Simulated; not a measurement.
# AlAs (F-43m):C_As (−1), local modes and isotope shifts

Aim: the vibrational modes that C_As brings to AlAs (F-43m) at charge −1. Model: a cell of 128 host atoms with 1 As taken out and 1 C put in, relaxed beforehand.

Method: plane-wave PAW DFT, LDA; finite-displacement force constants among the atoms nearest to a defect, the others at rest.

## 1. The structure

The cell holds 128 atoms: 64 Al, 63 As and 1 C. Cell: a = 15.921 Å, b = 15.921 Å, c = 15.921 Å, α = 60.0°, β = 60.0°, γ = 60.0°. It derives from AlAs (space group F-43m). Nearest the centre at fractional (0.312, 0.562, 0.562): C54 at 0.00 Å, Al53 at 2.00 Å, Al85 at 2.01 Å, Al55 at 2.01 Å, Al61 at 2.01 Å, As46 at 3.88 Å, As78 at 3.88 Å, As52 at 3.88 Å. The cell carries charge −1.

The cell's shortest repeat is 15.9 Å.

## 2. Vibrational modes, charge −1

Forces under small displacements give the force constants. A mode that lives on the defect needs only the atoms around it, at up to six displacements each.

The 5 atoms nearest to the defect's light atom are displaced in turn, the others stay at rest.

phon.qm1/input.yaml reads:

```yaml
crystal:
  lattice:
    - [0.0, 11.25805814, 11.25805814]
    - [11.25805814, 0.0, 11.25805814]
    - [11.25805814, 11.25805814, 0.0]
  atoms:
    - { symbol: Al, position: [0.00023349003, -1.345812e-05, -5.557289e-05] }
    - { symbol: As, position: [0.06256609115, 0.06260967406, 0.06258587637] }
[... 13 atom lines left out ...]
    - { symbol: As, position: [0.06312786226, 0.31322882305, 0.81187571304] }
[... 5 atom lines left out ...]
    - { symbol: As, position: [0.07003054107, 0.56152654225, 0.56149719227] }
    - { symbol: Al, position: [0.00114616951, 0.50178607965, 0.74859942771] }
    - { symbol: As, position: [0.07001889574, 0.56153635426, 0.80707378296] }
[... 3 atom lines left out ...]
    - { symbol: As, position: [0.06313941733, 0.81190322406, 0.31320117668] }
    - { symbol: Al, position: [0.00115283855, 0.74862689973, 0.5017561485] }
    - { symbol: As, position: [0.07000975645, 0.8071310099, 0.56149459366] }
    - { symbol: Al, position: [0.00114102948, 0.74863295091, 0.74859357658] }
    - { symbol: As, position: [0.06313582036, 0.81190639592, 0.81187500385] }
[... 13 atom lines left out ...]
    - { symbol: As, position: [0.31143658414, 0.32010293919, 0.56148114984] }
    - { symbol: Al, position: [0.25168634401, 0.25123766605, 0.74858523706] }
    - { symbol: As, position: [0.31140858771, 0.32012557346, 0.80706895342] }
[... 3 atom lines left out ...]
    - { symbol: As, position: [0.31143675889, 0.56152002478, 0.32007501421] }
    - { symbol: Al, position: [0.26107549255, 0.51112656956, 0.51110060276] }
    - { symbol: C, position: [0.31247830816, 0.56259060282, 0.56250705919] }
    - { symbol: Al, position: [0.26104627031, 0.51115631051, 0.71678689612] }
    - { symbol: As, position: [0.31143135613, 0.56152451214, 0.80706433124] }
[... 2 atom lines left out ...]
    - { symbol: Al, position: [0.25168986576, 0.74861938985, 0.25120730673] }
    - { symbol: As, position: [0.31143483855, 0.80712032594, 0.32005969503] }
    - { symbol: Al, position: [0.26104133288, 0.71686499633, 0.51108824193] }
    - { symbol: As, position: [0.31143546242, 0.80711017858, 0.56148393818] }
    - { symbol: Al, position: [0.25169107224, 0.74861968782, 0.74858460914] }
[... 12 atom lines left out ...]
    - { symbol: As, position: [0.56181506333, 0.31323013467, 0.31319835345] }
    - { symbol: Al, position: [0.49853292814, 0.25123596367, 0.50175567355] }
    - { symbol: As, position: [0.55700946266, 0.32012409162, 0.56148886954] }
    - { symbol: Al, position: [0.49850632035, 0.25124748991, 0.7485892287] }
    - { symbol: As, position: [0.56179682345, 0.31323324301, 0.81187107938] }
[... 2 atom lines left out ...]
    - { symbol: Al, position: [0.4985303397, 0.50178208913, 0.25120908332] }
    - { symbol: As, position: [0.55700335989, 0.56155047436, 0.32006889218] }
    - { symbol: Al, position: [0.46675292509, 0.51116211659, 0.51110230971] }
    - { symbol: As, position: [0.55701691828, 0.5615394956, 0.56149265069] }
    - { symbol: Al, position: [0.49852548238, 0.50178583641, 0.74859470591] }
[... 3 atom lines left out ...]
    - { symbol: Al, position: [0.49852854166, 0.74864467141, 0.25118904526] }
    - { symbol: As, position: [0.56180792083, 0.81191263843, 0.31319404606] }
    - { symbol: Al, position: [0.49853029497, 0.74863622148, 0.50174547508] }
[... 34 atom lines left out ...]
    - { symbol: As, position: [0.81299220199, 0.81237369319, 0.8123367101] }
  host:
    repeats: [4, 4, 4]
    atoms:
      - { symbol: Al, position: [0.0, 0.0, 0.0] }
      - { symbol: As, position: [0.25, 0.25, 0.25] }
total_charge: -1
basis:
  ecutwfc: 420
  xc_grid: 2
hamiltonian:
  xc: lda
kpoints:
  mp_grid: { grid: [1, 1, 1] }
scf:
  occupations: { method: fermi_dirac, width: 0.01 }
  max_iter: 80
output: {}
checkpoint:
  read: "../qm1.relax_smeared.run"
  write: "../phon.qm1.run"
  compress: false
  write_wavefunctions: false
  write_every: 100000
phonons:
  supercell: [1, 1, 1]
  displaced_sites: [52, 53, 54, 60, 84]
```

Run with:

```console
$ dft run input.yaml --threads 4 --pin off --max-ram 18841MiB --backend cpu --events-out ev --progress --plain --runs-dir out
```

Numbers of over 12 decimals in the logs are rounded to 6 here.

The log of the run:

```text
[... repeated set-up lines and file paths are left out, and long positions are rounded to six places ...]
Warning: at least one further symmetry operation maps every atom of the structure, as the run holds it, onto an atom to within 3.31e-5 (fractional), and is not used: no operation is sought that the atoms, as the run holds them, miss by more than 2.00e-5, [...]
Engine: dft, aarch64-unknown-linux-gnu
Pseudopotentials: kind: paw
Pseudopotential: Al, paw, valence charge 3, recommended cutoff 420 eV (normal), Al.paw
Pseudopotential: As, paw, valence charge 15, recommended cutoff 420 eV (normal), As.paw
Pseudopotential: C, paw, valence charge 4, recommended cutoff 420 eV (normal), C.paw
Functional definition: SPW92
  exchange = slater_x
  correlation = pw_c
Crystal: 128 atoms, lattice volume = 2853.780 Å³
Basis set: ecut = 420 eV, 55657 PW (Γ), exchange–correlation on 216×216×216 points (8 copies of the dense FFT grid, shifted against one another)
Bands: 699, of which v1, the nominal top of the filled ones, is band 571 counted from 1 (570 counted from 0)
Symmetry: 1 space group operations
k-points: 1
Non-local potential: Al, projectors of the file, l = 0: 2, l = 1: 2, l = 2: 1
Non-local potential: As, projectors of the file, l = 0: 2, l = 1: 2, l = 2: 3, l = 3: 1
Non-local potential: C, projectors of the file, l = 0: 2, l = 1: 2, l = 2: 1
PAW form: soft (Blöchl's): semilocal exchange-correlation on the pseudo side does not see the compensation charge
PAW frozen core: Al, regenerated for the run's functional, and the local potential with it (the file was generated under x = pbe(κ = 0.804, μ = 0.219515), c = pbe(β = 0.066725))
PAW frozen core: As, regenerated for the run's functional, and the local potential with it (the file was generated under x = pbe(κ = 0.804, μ = 0.219515), c = pbe(β = 0.066725))
PAW frozen core: C, regenerated for the run's functional, and the local potential with it (the file was generated under x = pbe(κ = 0.804, μ = 0.219515), c = pbe(β = 0.066725))
PAW one-centre angular grid: Al, 110 points (default); XC on 64 Gauss nodes
PAW one-centre angular grid: As, 590 points (default); XC on 64 Gauss nodes
PAW one-centre angular grid: C, 110 points (default); XC on 64 Gauss nodes
Initial density: read from a saved state, or passed on in memory by an earlier SCF of this step, an earlier step, the calling program or the single point that the run made first
Initial wavefunctions: those read from a saved state, or passed on in memory by an earlier step or the calling program
Functional: x = slater, c = lda
iter 1 solved again at ethr=1.83e-12 eV; its pass at ethr=3.10e-3 eV (dr2=2.10e-8 eV) is discarded
SCF iter   1: F=—  HF=-333852.210946 eV  |F-HF|=—  |Δ(HF+E_count)|=         —  Δρ=7.14e-7  dr2=2.09e-8  ethr=1.83e-12  ⟨swp⟩=3.0  Hψ=2197  notcnv=0
preconditioner: auto → Resta (q_TF=auto, 2.342 Å⁻¹)  ε∞=4.5  [insulator: Δε(μ)=1.245 eV  Ē_g=8.402 eV  σ=0.010 eV  W_gap=1.00  n_scr=608 (ndim 8)  ℏωp=15.7 eV  f_vac=0.003  D(μ)=0.00/eV (n_scr^D=0)  ε∞_Penn≈4.5]
SCF iter   2: F=—  HF=-333852.210946 eV  |F-HF|=—  |Δ(HF+E_count)|=  8.15e-10  Δρ=4.32e-7  dr2=7.84e-9  ethr=1.83e-12  ⟨swp⟩=2.0  Hψ=1234  notcnv=0
SCF iter   3: F=—  HF=-333852.210946 eV  |F-HF|=—  |Δ(HF+E_count)|=  4.66e-10  Δρ=1.53e-7  dr2=1.10e-9  ethr=1.00e-12  ⟨swp⟩=2.0  Hψ=738  notcnv=0
SCF iter   4: F=-333852.210946 eV  HF=-333852.210946 eV  |F-HF|=1.16e-10  |Δ(HF+E_count)|=  2.33e-10  Δρ=3.58e-8  dr2=5.05e-11  ethr=1.00e-12  ⟨swp⟩=4.0  Hψ=2702  notcnv=0
SCF 1 converged in 4 iterations: F = -333852.210946 eV  dr2 = 5.05e-11
[...]
SCF 2 converged in 8 iterations: F = -333852.210918 eV  dr2 = 2.11e-12
[...]
SCF 3 converged in 4 iterations: F = -333852.210914 eV  dr2 = 1.44e-12
[...]
SCF 4 converged in 8 iterations: F = -333852.210915 eV  dr2 = 2.11e-12
[...]
SCF 5 converged in 4 iterations: F = -333852.210917 eV  dr2 = 1.44e-12
[...]
SCF 6 converged in 8 iterations: F = -333852.210918 eV  dr2 = 2.13e-12
[...]
SCF 7 converged in 4 iterations: F = -333852.210914 eV  dr2 = 1.33e-12
[...]
SCF 8 converged in 8 iterations: F = -333852.210918 eV  dr2 = 2.11e-12
[...]
SCF 9 converged in 4 iterations: F = -333852.210913 eV  dr2 = 1.39e-12
[...]
SCF 10 converged in 8 iterations: F = -333852.210918 eV  dr2 = 2.12e-12
[...]
SCF 11 converged in 4 iterations: F = -333852.210914 eV  dr2 = 1.37e-12
[...]
SCF 12 converged in 8 iterations: F = -333852.210914 eV  dr2 = 2.13e-12
[...]
SCF 13 converged in 4 iterations: F = -333852.210917 eV  dr2 = 1.42e-12
[...]
SCF 14 converged in 8 iterations: F = -333852.210916 eV  dr2 = 2.04e-12
[...]
SCF 27 converged in 4 iterations: F = -333852.210918 eV  dr2 = 1.44e-12
[...]
SCF 28 converged in 8 iterations: F = -333852.210917 eV  dr2 = 2.10e-12
[...]
SCF 29 converged in 4 iterations: F = -333852.210914 eV  dr2 = 1.48e-12
[...]
SCF 30 converged in 8 iterations: F = -333852.210918 eV  dr2 = 2.19e-12
[...]
SCF 31 converged in 4 iterations: F = -333852.210914 eV  dr2 = 1.38e-12
SCF converged after 4 iterations
Free energy (F): -333852.210946 eV
Harris-Foulkes:  -333852.210946 eV  (|F-HF|=1.16e-10)
Internal energy: -333852.210946 eV  (E = F + TS)
E sigma→0 (E₀):  -333852.210946 eV
Fermi energy:    6.919931 eV
--- Per-component energies (eV) ---
  E_band       = -16948.703336
  E_kinetic    = 8186.866383
  E_local      = -133639.893235  (includes V_loc(G=0)·N_el)
  E_nonlocal   = -41172.599218
  E_hartree    = 71344.486068
  E_xc         = -7565.480306
  E_vxc        = -6985.100364  (∫ρ·V_xc dr)
  E_paw        = -138981.768520  (= ΣΔE_a)
  E_vpaw       = 13973.050294  (= ΣTr[D̂ρ^β])
  E_aug_tail   = 0.000258  (compensation charges beyond the density's cutoff)
  E_ewald      = -92158.190560
  E_core_change = 134.368184  (= ΣΔE_core)
  E_smearing   = -0.000000  (= −TS)
  E_closure    = -0.000000  (closes the sum)
  E_deformation_potential = -13.084778  (in the stress; not in F)
  Σ components = -333852.210946   (vs F -333852.210946, Δ=0.00e0)
--- Forces (eV/Å), atoms counted from 1 ---
  atom   1  Al     0.00033644    -0.00021783     0.00027281
  atom   2  As     0.00013385     0.00013637    -0.00003905
  [... 19 atoms left out ...]
  atom  22  As    -0.00002454    -0.00012820    -0.00027259
  [... 23 atoms left out ...]
  atom  46  As     0.00024299     0.00055144    -0.00045571
  [... 5 atoms left out ...]
  atom  52  As     0.00042197    -0.00006059     0.00016382
  atom  53  Al     0.00024481    -0.00222250    -0.00111796
  atom  54  C      0.00031345     0.00140587    -0.00140603
  atom  55  Al     0.00099476     0.00089311    -0.00058612
  [... 5 atoms left out ...]
  atom  61  Al     0.00073072    -0.00026556     0.00066502
  [... 16 atoms left out ...]
  atom  78  As     0.00043227    -0.00023390    -0.00036724
  [... 5 atoms left out ...]
  atom  84  As     0.00006677     0.00017437    -0.00081878
  atom  85  Al    -0.00102684     0.00058021     0.00078255
  [... 43 atoms left out ...]
  max |Σ_I F_I| component: 7.83e-7 eV/Å
--- Band table (eV) ---
  k-point 0: bands = ["-28.2425", "-28.2425", "-28.2424", "-28.2423", [... 691 left out ...] "11.7942", "11.7942", "11.7943", "11.8049"]
--- Phonons: 30 displaced members + reference (amplitude 0.0025 Å, Σ member SCF iterations 180) ---
  symmetry images taken by strict's conditions (phonons.symmetry_images: auto; settled by no image being taken that strict refuses)
  force constants formed among 5 of 128 sites (Al 52, C 53, Al 54, Al 60, Al 84); the other 123 at rest. The modes move the named sites alone.
  the frequencies, the zero-point energy and the sums are of the block with the acoustic sum rule laid on its rows. Row sums over every site: 9.6e-5 eV/Å² at the most
  transpose residual: 6.8e-5 eV/Å²
  largest component of a force at the reference: 2.2e-3 eV/Å on a named site, 2.1e-3 eV/Å on a site at rest
  frequencies among the named sites at Γ of the cell (cm⁻¹): 220.83 220.85 220.86 266.76 266.77 266.79 303.08 303.08 310.35 310.36 310.37 406.29 618.40 618.51 618.56
  unstable modes among the named sites: 0
  frequencies as built, with no sum rule (cm⁻¹): 220.83 220.85 220.86 266.75 266.77 266.78 303.08 303.08 310.35 310.36 310.37 406.29 618.40 618.51 618.56
  zero-point energy: 0.326194 eV/cell   skipped modes (ω ≤ 0): 0
  not written: the harmonic force-constant file, the file of eigenvectors (these modes' are written with the force constants), the density of states and the dispersion, which are of every site
```

The job ended after 23 min (4 threads of Arm Neoverse V2, shared host; peak memory 4.9 GiB; 1.5 h of CPU time).

In the SCF lines HF is the Harris–Foulkes energy and dr2 the Hartree energy of the density residual, in eV; the loop may stop once dr2 is under the threshold and the program's other checks hold. Hψ counts applications of the Hamiltonian.

Frequencies (cm⁻¹): 221, 221, 221, 267, 267, 267, 303, 303, 310, 310, 310, 406, 618, 619, 619.

The highest modes, neighbours within 0.3 cm⁻¹ together, with the atoms that hold the largest share of the mass-weighted motion:

```csv
mode (cm⁻¹),modes,mostly on,share
618,3,C54,0.82
406,1,4 Al atoms,1.00
310,3,4 Al atoms,0.98
303,2,4 Al atoms,1.00
267,3,4 Al atoms,1.00
```

Displacements in the mode at 618 cm⁻¹ (one member of the set), the longest set to 1:

```csv
atom,x,y,z
C54,0.71,-0.16,0.68
Al61,-0.14,0.11,-0.14
Al53,-0.12,-0.08,-0.12
Al85,-0.05,0.02,-0.02
Al55,-0.03,0.02,-0.04
```

The same force constants with one atom's mass changed (harmonic; one of equivalent atoms and modes; a selection: the three modes with most weight on each atom were tried, and rows pass where the shift fits the atom's share).

```csv
atom,mass (u),new mass (u),mode (cm⁻¹),with the new mass (cm⁻¹),old over new
C54,12.011,13.003,619,599,1.033
C54,12.011,14.003,619,581,1.064
```

## 3. Outcome

* atoms displaced: 5
* highest modes: 618 (3 modes), 406, 310 (3 modes), 303 (2 modes) cm⁻¹
* highest mode lies on: C54, share 0.82

The highest mode among the displaced atoms lies at 618 cm⁻¹, with a share of 0.82 on C54. More than 3 % above the host's highest zone-centre mode (394 cm⁻¹, from a linear-response run of the host's unit cell, which may be at another functional or a lower cutoff, so it is good to some per cent) lie 618 cm⁻¹ (3 modes, C54), 406 cm⁻¹ (4 Al atoms). A mode above the host's spectrum can't spread into the crystal, and holding atoms can only lower the highest mode, so that one is local unless the host has higher modes off the zone centre. In the relaxed cell the nearest neighbours of C54 are Al53 at 2.01 Å, Al61 at 2.01 Å and Al85 at 2.01 Å. Limits: harmonic modes at zero temperature, the far atoms held, one cell of 128 atoms sampled at the zone centre, and LDA's own bond lengths, which move frequencies by a few per cent.

[Logs are printed without paths, hosts, clocks, repeated set-up lines and the standing remarks that a program may print on its own settings, such as how far it seeks lower states.]

[Hosts, paths, dates, database ids (printed as entryN), source tags and the programs' standing remarks are cut or masked in the printed files.]

[For some hosts the program warned that the k-mesh of the response run may be too coarse for force constants and the static dielectric constant; such warnings are not shown here.]
